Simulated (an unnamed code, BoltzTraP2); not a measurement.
# CeSi (invented, started as zincblende): band edges, effective masses and transport

Wanted: the gap, valleys, effective masses and constant-relaxation-time transport of CeSi (invented, started as zincblende).

Calculated with the unnamed code; DFT PBE, scalar-relativistic, plane waves, PAW.

## 1. The starting structure

It takes space group F-43m (No. 216, cubic). Conventional cell: a = 7.344 Å, b = 7.344 Å, c = 7.344 Å, α = 90.00°, β = 90.00°, γ = 90.00°. Nearest to Ce lie 4 Si at 3.18 Å. Si has 4 Ce at 3.18 Å nearest. Farther neighbours are not listed.

## 2. A first look on a coarse mesh

A cheap first run: it tells metal from semiconductor and sets the mesh and the occupations of what follows.

Contents of input.yaml:

```yaml
crystal:
  lattice:
    - [0.0, 3.67195, 3.67195]
    - [3.67195, 0.0, 3.67195]
    - [3.67195, 3.67195, 0.0]
  atoms:
    - { symbol: Ce, position: [0.0, 0.0, 0.0] }
    - { symbol: Si, position: [0.75, 0.75, 0.75] }
kpoints:
  mp_grid: { grid: [4, 4, 4] }
hamiltonian:
  xc: pbe
scf:
  occupations: { method: gaussian, width: 0.1 }
output:
  forces: true
  stress: true
  eigenvalues: true
```

On the command line:

```sh
> dft run input.yaml --threads 2 --pin off --max-ram 5120MiB --backend cpu --events-out ev --progress --plain --runs-dir out
```

Numbers of over 12 decimals in the logs are rounded to 6 here.

Log:

```text
band count auto-derived: 18 (N_el = 16.0; filled up to band 8; 12 by the electrons, moments and atoms)
Engine: dft, aarch64-unknown-linux-gnu
Pseudopotentials: kind: paw
Pseudopotential: Ce, paw, valence charge 12, recommended cutoff 420 eV (normal), Ce.paw
Pseudopotential: Si, paw, valence charge 4, recommended cutoff 420 eV (normal), Si.paw
Functional definition: PBE
  parameter kappa = 0.804
  parameter beta = 0.066725
  exchange = pbe_x(kappa = kappa, mu = beta*pi^2/3)
  correlation = pbe_c(beta = beta)
Crystal: 2 atoms, lattice volume = 99.019 Å³
Basis set: ecut = 420 eV, 1917 PW (Γ), exchange–correlation on 72×72×72 points (8 copies of the dense FFT grid, shifted against one another)
Bands: 18, of which v1, the nominal top of the filled ones, is band 8 counted from 1 (7 counted from 0)
Symmetry: 24 space group operations
Space group: F-43m (ITA 216), of the structure as read, at distance tolerance 4.6e-5 Å
k-points: 8 of 64 (time reversal used)
Non-local potential: Ce, projectors of the file, l = 0: 3, l = 1: 2, l = 2: 2, l = 3: 3
Non-local potential: Si, projectors of the file, l = 0: 2, l = 1: 2, l = 2: 2
PAW form: soft (Blöchl's): semilocal exchange-correlation on the pseudo side does not see the compensation charge
PAW one-centre angular grid: Ce, 590 points (default); XC on 64 Gauss nodes
PAW one-centre angular grid: Si, 110 points (default); XC on 64 Gauss nodes
Initial density: superposition of atomic densities (neutral atoms: chi_scale 0, normalization atom), corrected by the library's trained network
Initial wavefunctions: pseudopotential atomic-orbital guess
Functional: x = pbe(κ = 0.804, μ = 0.219515), c = pbe(β = 0.066725)
SCF iter   1: F=—  HF=-7210.073182 eV  |F-HF|=—  |Δ(HF+E_count)|=         —  Δρ=2.27e-2  dr2=5.52e-1  ethr=1.77e-3  ⟨swp⟩=5.5  Hψ=776  notcnv=0
preconditioner: auto → none  [insulator: Δε(μ)=0.257 eV  Ē_g=2.807 eV  σ=0.100 eV  W_gap=0.93  n_scr=14 (ndim 8)  ℏωp=10.6 eV  f_vac=0.027  D(μ)=1.07/eV (n_scr^D=0)  ε∞_Penn≈15.1]
SCF iter   2: F=—  HF=-7214.936718 eV  |F-HF|=—  |Δ(HF+E_count)|=    4.86e0  Δρ=3.74e-1  dr2=1.74e2  ethr=1.77e-3  ⟨swp⟩=3.0  Hψ=376  notcnv=0  defer=1  recentre
preconditioner: auto → LDOS  [metal: Δε(μ)=0.017 eV  Ē_g=2.587 eV  σ=0.100 eV  W_gap=0.10  n_scr=14 (ndim 8)  ℏωp=10.6 eV  f_vac=0.018  D(μ)=68.42/eV (n_scr^D=2276)  β→1.0]
SCF iter   3: F=—  HF=-7210.067387 eV  |F-HF|=—  |Δ(HF+E_count)|=    4.87e0  Δρ=1.84e-2  dr2=3.64e-1  ethr=1.77e-3  ⟨swp⟩=3.9  Hψ=394  notcnv=0  defer=10
SCF iter   4: F=—  HF=-7210.055870 eV  |F-HF|=—  |Δ(HF+E_count)|=   1.15e-2  Δρ=6.11e-3  dr2=2.89e-2  ethr=1.77e-3  ⟨swp⟩=2.9  Hψ=250  notcnv=0
SCF iter   5: F=—  HF=-7210.059934 eV  |F-HF|=—  |Δ(HF+E_count)|=   4.06e-3  Δρ=1.87e-3  dr2=2.61e-3  ethr=1.81e-4  ⟨swp⟩=2.0  Hψ=194  notcnv=0
SCF iter   6: F=—  HF=-7210.063141 eV  |F-HF|=—  |Δ(HF+E_count)|=   3.21e-3  Δρ=5.96e-3  dr2=4.34e-2  ethr=1.63e-5  ⟨swp⟩=3.0  Hψ=266  notcnv=0
SCF iter   7: F=—  HF=-7210.061793 eV  |F-HF|=—  |Δ(HF+E_count)|=   1.35e-3  Δρ=5.24e-4  dr2=2.72e-4  ethr=1.63e-5  ⟨swp⟩=1.5  Hψ=154  notcnv=0
SCF iter   8: F=—  HF=-7210.061780 eV  |F-HF|=—  |Δ(HF+E_count)|=   1.34e-5  Δρ=6.10e-5  dr2=8.16e-6  ethr=1.70e-6  ⟨swp⟩=2.0  Hψ=172  notcnv=0
SCF iter   9: F=—  HF=-7210.061781 eV  |F-HF|=—  |Δ(HF+E_count)|=   9.46e-7  Δρ=1.89e-5  dr2=9.30e-7  ethr=5.10e-8  ⟨swp⟩=2.1  Hψ=177  notcnv=0
SCF iter  10: F=—  HF=-7210.061781 eV  |F-HF|=—  |Δ(HF+E_count)|=   1.07e-7  Δρ=2.01e-5  dr2=5.60e-7  ethr=5.81e-9  ⟨swp⟩=2.2  Hψ=188  notcnv=0
SCF iter  11: F=-7210.061781 eV  HF=-7210.061781 eV  |F-HF|=3.60e-9  |Δ(HF+E_count)|=   2.01e-8  Δρ=1.97e-6  dr2=4.08e-9  ethr=6.25e-10  ⟨swp⟩=3.4  Hψ=443  notcnv=0
SCF 1 converged in 11 iterations: F = -7210.061781 eV  dr2 = 4.08e-9
  greatest PAW one-centre occupation: 0.977 electrons in one spin orbital (limit 2), on the Ce atom at site 0 (counted from 0), in its partial waves of l = 0
SCF converged after 11 iterations
Free energy (F): -7210.061781 eV
Harris-Foulkes:  -7210.061781 eV  (|F-HF|=3.60e-9)
Internal energy: -7210.049027 eV  (E = F + TS)
E sigma→0 (E₀):  -7210.055404 eV
Entropy (-TS):   -0.012753 eV (-6.377 meV/atom)
Fermi energy:    3.677567 eV
--- Per-component energies (eV) ---
  E_band       = -132.602461
  E_kinetic    = 396.894716
  E_local      = -809.379677  (includes V_loc(G=0)·N_el)
  E_nonlocal   = -10.563383
  E_hartree    = 271.517259
  E_xc         = -271.109962
  E_vxc        = -284.644829  (∫ρ·V_xc dr)
  E_paw        = -5992.746353  (= ΣΔE_a)
  E_vpaw       = 32.057707  (= ΣTr[D̂ρ^β])
  E_aug_tail   = 0.000007  (compensation charges beyond the density's cutoff)
  E_ewald      = -794.661634
  E_smearing   = -0.012753  (= −TS)
  E_closure    = 0.000000  (closes the sum)
  Σ components = -7210.061781   (vs F -7210.061781, Δ=0.00e0)
--- Forces (eV/Å), atoms counted from 1 ---
  atom   1  Ce     0.00000000    -0.00000000     0.00000000
  atom   2  Si     0.00000000    -0.00000000    -0.00000000
  max |Σ_I F_I| component: 6.29e-16 eV/Å
--- Stress (GPa, compression-positive) ---
       -7.073433      -0.000000      -0.000000
       -0.000000      -7.073433       0.000000
       -0.000000       0.000000      -7.073433
  P = ⅓ Tr σ = -7.0734 GPa (-70.734 kbar)
--- Band table (eV; the first three rows and the last of 8) ---
  k-point 0: bands = [... 4 lower, -2.5844, 3.0634, 3.0634, 3.0634, 3.8252, 3.8852, 3.8852, 3.8852, ... 6 higher]
  k-point 1: bands = [... 4 lower, -2.3628, 2.7279, 3.1887, 3.1887, 3.8653, 3.8653, 3.8694, 3.8861, ... 6 higher]
  k-point 2: bands = [... 4 lower, -2.1396, 2.7041, 3.2928, 3.2928, 3.8501, 3.8611, 3.8611, 3.8870, ... 6 higher]
  k-point 7: bands = [... 4 lower, -1.9898, 2.9242, 2.9732, 3.5907, 3.8277, 3.8702, 3.8732, 3.8756, ... 6 higher]
```

Run time: 2.8 s. Hardware: 2 threads of Arm Neoverse V1, shared host; peak memory 0.34 GiB.

This run has no spin polarisation, although Ce can carry a moment.

A gap read on the k-mesh alone can miss the band edges.

Numbers from this step:

- free energy: -7210.0618 eV
- energy at zero smearing: -7210.0554 eV
- smearing term TS: 0.01275 eV
- pressure: -7.073 GPa
- energy per atom: -3605.0277 eV
- volume per atom: 49.51 Å³
- VBM k: 0.25, -0.5, -0.25
- CBM k: 0, -0.5, -0.5
- gap on the ground-state mesh: 0.2324 eV
- direct gap on the ground-state mesh: 0.2370 eV

The cell starts stretched (-7.1 GPa), and the mesh shows a gap of 0.23 eV.

## 3. Relaxing the structure, k-mesh 8×8×8

Band edges move by tens of meV for each per cent of volume, so cell and ions are relaxed before anything is read from the bands.

input.yaml, the sections that differ from step 2:

```yaml
kpoints:
  mp_grid: { grid: [8, 8, 8] }
scf:
  occupations: { method: gaussian, width: 0.01 }
relax:
  adjacent_minimum: "off"
  f_tol: 0.005
  max_steps: 80
  cell: { stress_tol: 0.05 }
# crystal, hamiltonian, output: as in step 2
```

Log:

```text
[...]
Crystal: 2 atoms, lattice volume = 99.019 Å³
Basis set: ecut = 420 eV, 1917 PW (Γ), exchange–correlation on 72×72×72 points (8 copies of the dense FFT grid, shifted against one another)
Bands: 18, of which v1, the nominal top of the filled ones, is band 8 counted from 1 (7 counted from 0)
Symmetry: 24 space group operations
[...]
k-points: 29 of 512 (time reversal used)
[...]
SCF iter   1: F=—  HF=-7210.070668 eV  |F-HF|=—  |Δ(HF+E_count)|=         —  Δρ=2.30e-2  dr2=5.68e-1  ethr=1.77e-3  ⟨swp⟩=6.0  Hψ=2692  notcnv=0
[...]
SCF iter  11: F=-7210.058865 eV  HF=-7210.058865 eV  |F-HF|=3.96e-9  |Δ(HF+E_count)|=   1.42e-8  Δρ=2.48e-6  dr2=5.00e-9  ethr=6.25e-10  ⟨swp⟩=9.1  Hψ=2157  notcnv=0
SCF 1 converged in 11 iterations: F = -7210.058865 eV  dr2 = 5.00e-9
[...]
relax step   1: F+E_penalty+E_count = -7210.05886511 eV  Δ(F+E_penalty+E_count) = +0.000e0 eV  max|allowed force component| = 2.244e-16 eV/Å  Δτ_max = 0.0000 Å  P = -7.091 GPa  Ω = 99.019 Å³  (11 SCF iters, dr2 threshold 1.00e-7 eV, accepted)
Crystal: 2 atoms, lattice volume = 85.232 Å³
Basis set: ecut = 420 eV, 1687 PW (Γ), exchange–correlation on 72×72×72 points (8 copies of the dense FFT grid, shifted against one another)
[...]
SCF iter   1: F=—  HF=-7210.679720 eV  |F-HF|=—  |Δ(HF+E_count)|=         —  Δρ=3.43e-2  dr2=1.15e0  ethr=3.10e-3  ⟨swp⟩=5.8  Hψ=2875  notcnv=0
[...]
SCF iter   8: F=-7210.611941 eV  HF=-7210.611941 eV  |F-HF|=1.64e-9  |Δ(HF+E_count)|=   1.92e-8  Δρ=1.48e-6  dr2=1.93e-9  ethr=1.25e-9  ⟨swp⟩=8.9  Hψ=2475  notcnv=0
SCF 2 converged in 8 iterations: F = -7210.611941 eV  dr2 = 1.93e-9
[...]
relax step   2: F+E_penalty+E_count = -7210.61194090 eV  Δ(F+E_penalty+E_count) = -5.531e-1 eV  max|allowed force component| = 2.226e-16 eV/Å  Δτ_max = 0.0000 Å  P = -5.440 GPa  Ω = 85.232 Å³  energy of the carried Pulay correction = +5.610e-4 eV  (8 SCF iters, dr2 threshold 2.00e-7 eV, accepted)
Crystal: 2 atoms, lattice volume = 72.788 Å³
Basis set: ecut = 420 eV, 1411 PW (Γ), exchange–correlation on 72×72×72 points (8 copies of the dense FFT grid, shifted against one another)
SCF iter   1: F=—  HF=-7210.978761 eV  |F-HF|=—  |Δ(HF+E_count)|=         —  Δρ=3.47e-2  dr2=9.71e-1  ethr=3.10e-3  ⟨swp⟩=5.9  Hψ=2801  notcnv=0
[...]
SCF iter   7: F=-7210.903940 eV  HF=-7210.903940 eV  |F-HF|=8.99e-8  |Δ(HF+E_count)|=   4.05e-7  Δρ=9.81e-6  dr2=8.60e-8  ethr=1.25e-9  ⟨swp⟩=8.6  Hψ=2470  notcnv=0
SCF 3 converged in 7 iterations: F = -7210.903940 eV  dr2 = 8.60e-8
[...]
relax step   3: F+E_penalty+E_count = -7210.90394007 eV  Δ(F+E_penalty+E_count) = -2.920e-1 eV  max|allowed force component| = 3.099e-16 eV/Å  Δτ_max = 0.0000 Å  P = -1.503 GPa  Ω = 72.788 Å³  energy of the carried Pulay correction = +1.145e-3 eV  (7 SCF iters, dr2 threshold 2.00e-7 eV, accepted)
[...]
relax step   4: F+E_penalty+E_count = -7210.91651570 eV  Δ(F+E_penalty+E_count) = -1.258e-2 eV  max|allowed force component| = 2.949e-16 eV/Å  Δτ_max = 0.0000 Å  P = +0.556 GPa  Ω = 68.953 Å³  energy of the carried Pulay correction = +1.342e-3 eV  (6 SCF iters, dr2 threshold 2.00e-7 eV, accepted)
[...]
relax step   5: F+E_penalty+E_count = -7210.91807964 eV  Δ(F+E_penalty+E_count) = -1.564e-3 eV  max|allowed force component| = 2.712e-16 eV/Å  Δτ_max = 0.0000 Å  P = -0.030 GPa  Ω = 69.949 Å³  energy of the carried Pulay correction = +1.290e-3 eV  (6 SCF iters, dr2 threshold 2.00e-7 eV, accepted)
Basis set: ecut = 420 eV, 1363 PW (Γ), exchange–correlation on 64×64×64 points (8 copies of the dense FFT grid, shifted against one another)
[...]
SCF iter   6: F=-7210.917691 eV  HF=-7210.917691 eV  |F-HF|=9.09e-13  |Δ(HF+E_count)|=  1.91e-11  Δρ=4.50e-8  dr2=1.16e-12  ethr=1.00e-12  ⟨swp⟩=4.0  Hψ=1857  notcnv=0
SCF 6 converged in 6 iterations: F = -7210.917691 eV  dr2 = 1.16e-12
relax step   6: F+E_penalty+E_count = -7210.91769086 eV  Δ(F+E_penalty+E_count) = +3.888e-4 eV  max|allowed force component| = 2.342e-16 eV/Å  Δτ_max = 0.0000 Å  P = -0.037 GPa  Ω = 69.949 Å³  stress off target by 3.66e-2 GPa  SCF on the basis re-selected at this cell (its energy is not comparable with the rows above)  (6 SCF iters)
basis re-selected at this cell: Δ(F+E_penalty+E_count) = +3.888e-4 eV, ΔP = -0.007 GPa vs the last step (what re-selecting the basis moved, of the pressure what is left beyond the Pulay correction that the steps carried, after the strain that the cell walked since its last selection, with what the two solves' SCF thresholds leave and, on support functions, any second-order correction that the steps lacked; it is no measure of the basis error at this ecutwfc). The dense FFT grid was sized anew with the basis: this SCF ran on 32×32×32 points, the steps before it on 36×36×36, so part of this shift can come from that change (see relax.cell in the input reference). [rest of the remark cut]
SCF converged after 6 iterations
Free energy (F): -7210.917691 eV
[...]
Internal energy: -7210.917691 eV  (E = F + TS)
E sigma→0 (E₀):  -7210.917691 eV
Fermi energy:    6.607462 eV
[...]
--- Stress (GPa, compression-positive) ---
       -0.036571      -0.000000      -0.000000
       -0.000000      -0.036571      -0.000000
       -0.000000      -0.000000      -0.036571
  P = ⅓ Tr σ = -0.0366 GPa (-0.366 kbar)
--- Band table (eV; the first three rows and the last of 29) ---
  k-point 0: bands = [... 4 lower, -0.3095, 5.4440, 5.4440, 5.4440, 6.7390, 6.9667, 6.9667, 6.9667, ... 6 higher]
  k-point 1: bands = [... 4 lower, -0.1806, 5.3026, 5.5111, 5.5111, 6.7836, 6.9346, 6.9346, 6.9673, ... 6 higher]
  k-point 2: bands = [... 4 lower, 0.1249, 5.1502, 5.6580, 5.6580, 6.8418, 6.9058, 6.9058, 6.9361, ... 6 higher]
  k-point 28: bands = [... 4 lower, 0.8415, 5.3276, 5.5902, 6.4599, 6.8288, 6.9011, 6.9026, 6.9161, ... 6 higher]
--- Relaxed structure (5 steps of the walk, 5 accepted, 1 SCFs on fresh bases) ---
  F+E_penalty+E_count = -7210.91769086 eV   max|allowed force component| = 2.342e-16 eV/Å   (the final SCF, on the basis selected at the relaxed cell)
  cell:  # Å, volume = 69.9488 Å³
    - [0, 3.270269, 3.270269]
    - [3.270269, 0, 3.270269]
    - [3.270269, 3.270269, 0]
  atoms:
    - { symbol: Ce, position: [0, 0, 0] }
    - { symbol: Si, position: [0.750000, 0.750000, 0.750000] }
```

Run time: 20 s. Hardware: 2 threads; peak memory 0.42 GiB; 38 s of CPU time.

Relaxation path:

```csv
step,energy less that of the first step (eV),largest force component (eV/Å),pressure (GPa),volume (Å³)
1,0.0000,0.0000,-7.09,99.02
2,-0.5531,0.0000,-5.44,85.23
3,-0.8451,0.0000,-1.50,72.79
4,-0.8577,0.0000,0.56,68.95
5,-0.8592,0.0000,-0.03,69.95
6*,-0.8588,0.0000,-0.04,69.95
```

Relaxation steps marked * repeat the geometry before them on a plane-wave basis chosen anew for their cell, so energy and pressure can jump there.

Forces are held to the 24 operations that the run works with; a distortion that breaks them can't arise in this run.

```csv
"conventional cell, symmetrised",before,after,change
a (Å),7.344,6.541,-10.9 %
b (Å),7.344,6.541,-10.9 %
c (Å),7.344,6.541,-10.9 %
volume (Å³/atom),49.51,34.97,-29.4 %
```

The relaxed structure:

```xyz
2
Lattice="0.0000 3.2703 3.2703 3.2703 0.0000 3.2703 3.2703 3.2703 0.0000" Properties=species:S:1:pos:R:3 pbc="T T T"
Ce    0.0000    0.0000    0.0000
Si    4.9054    4.9054    4.9054
```

Numbers from this step:

| Property | Result |
| --- | --- |
| free energy | -7210.9177 eV |
| pressure | -0.03657 GPa |
| energy per atom | -3605.4588 eV |
| volume per atom | 34.97 Å³ |
| VBM k | 0, -0.5, -0.5 |
| CBM k | 0, 0, 0 |
| gap on the ground-state mesh | 0.2639 eV |
| direct gap on the ground-state mesh | 0.3466 eV |

The relaxation ends with a pressure of -0.04 GPa.

## 4. Relaxing the structure, k-mesh 10×10×10

This relaxation starts from the cell in which the run before ended, with a plane-wave basis chosen for that cell.

input.yaml, the sections that differ from step 3:

```yaml
crystal:
  lattice:
    - [0.0, 3.2702691366, 3.2702691366]
    - [3.2702691366, 0.0, 3.2702691366]
    - [3.2702691366, 3.2702691366, 0.0]
  atoms:
    - { symbol: Ce, position: [0.0, 0.0, 0.0] }
    - { symbol: Si, position: [0.75, 0.75, 0.75] }
kpoints:
  mp_grid: { grid: [10, 10, 10] }
# hamiltonian, scf, output, relax: as in step 3
```

Log:

```text
[...]
Crystal: 2 atoms, lattice volume = 69.949 Å³
Basis set: ecut = 420 eV, 1363 PW (Γ), exchange–correlation on 64×64×64 points (8 copies of the dense FFT grid, shifted against one another)
Bands: 18, of which v1, the nominal top of the filled ones, is band 8 counted from 1 (7 counted from 0)
Symmetry: 24 space group operations
[...]
k-points: 47 of 1000 (time reversal used)
[...]
k-point 46: bands = [... 4 lower, 0.8403, 5.1217, 5.8109, 6.4615, 6.8278, 6.8971, 6.9081, 6.9160, ... 6 higher]
--- Relaxed structure (1 steps of the walk, 1 accepted, 1 SCFs on fresh bases) ---
[...]
cell:  # Å, volume = 69.9488 Å³
    - [0.0, 3.2702691366, 3.2702691366]
    - [3.2702691366, 0.0, 3.2702691366]
    - [3.2702691366, 3.2702691366, 0.0]
  atoms:
    - { symbol: Ce, position: [0.0, 0.0, 0.0] }
    - { symbol: Si, position: [0.75, 0.75, 0.75] }
[key lines of the parts left out:]
SCF converged after 8 iterations
Free energy (F): -7210.917700 eV
Fermi energy:    6.607338 eV
P = ⅓ Tr σ = -0.0369 GPa (-0.369 kbar)
```

Run time: 8.4 s. Hardware: 2 threads; peak memory 0.41 GiB; 16 s of CPU time.

Little changed from the start: no atom moved by 0.005 Å and no cell edge by 0.1 %.

Numbers from this step:

```yaml
pressure: -0.03695 GPa
gap_on_the_ground_state_mesh: 0.2638 eV
direct_gap_on_the_ground_state_mesh: 0.3465 eV
```

The value for the gap on the ground-state mesh stays at 0.264 eV, as in step 3 (changed since: k-mesh 10×10×10).

## 5. Tight relaxation

The runs that follow take small differences, which need a base closer to rest than an ordinary relaxation gives.

input.yaml, the sections that differ from step 4:

```yaml
scf:
  occupations: { method: fixed }
relax:
  adjacent_minimum: "off"
  f_tol: 0.001
  max_steps: 60
  cell: { stress_tol: 0.01 }
# crystal, kpoints, hamiltonian, output: as in step 4
```

Log:

```text
[...]
Crystal: 2 atoms, lattice volume = 69.949 Å³
Basis set: ecut = 420 eV, 1363 PW (Γ), exchange–correlation on 64×64×64 points (8 copies of the dense FFT grid, shifted against one another)
Bands: 12, of which v1, the nominal top of the filled ones, is band 8 counted from 1 (7 counted from 0)
Symmetry: 24 space group operations
[...]
k-points: 47 of 1000 (time reversal used)
[...]
k-point 46: bands = [... 4 lower, 0.8494, 5.1290, 5.8193, 6.4705, 6.8373, 6.9067, 6.9178, 6.9257]
--- Relaxed structure (3 steps of the walk, 3 accepted, 1 SCFs on fresh bases) ---
[...]
cell:  # Å, volume = 69.8844 Å³
    - [0, 3.269265, 3.269265]
    - [3.269265, 0, 3.269265]
    - [3.269265, 3.269265, 0]
  atoms:
    - { symbol: Ce, position: [0, 0, 0] }
    - { symbol: Si, position: [0.750000, 0.750000, 0.750000] }
[key lines of the parts left out:]
SCF converged after 5 iterations
Free energy (F): -7210.917707 eV
Fermi energy:    6.484290 eV
P = ⅓ Tr σ = -0.0002 GPa (-0.002 kbar)
```

Run time: 15 s. Hardware: 2 threads; peak memory 0.39 GiB; 29 s of CPU time.

Little changed from the start: no atom moved by 0.005 Å and no cell edge by 0.1 %.

Numbers from this step:

```yaml
pressure: -1.97e-4 GPa
energy_per_atom: -3605.4589 eV
volume_per_atom: 34.94 Å³
direct_gap_on_the_ground_state_mesh: 0.3468 eV
```

(Part 1 of 3 ends here.)

[Launcher and loader lines and one remark on files are left out of these logs.]

[Logs are printed without paths, hosts, clocks, repeated set-up lines and the standing remarks that a program may print on its own settings, such as how far it seeks lower states.]

[Hosts, paths, dates, database ids (printed as entryN), source tags and the programs' standing remarks are cut or masked in the printed files.]
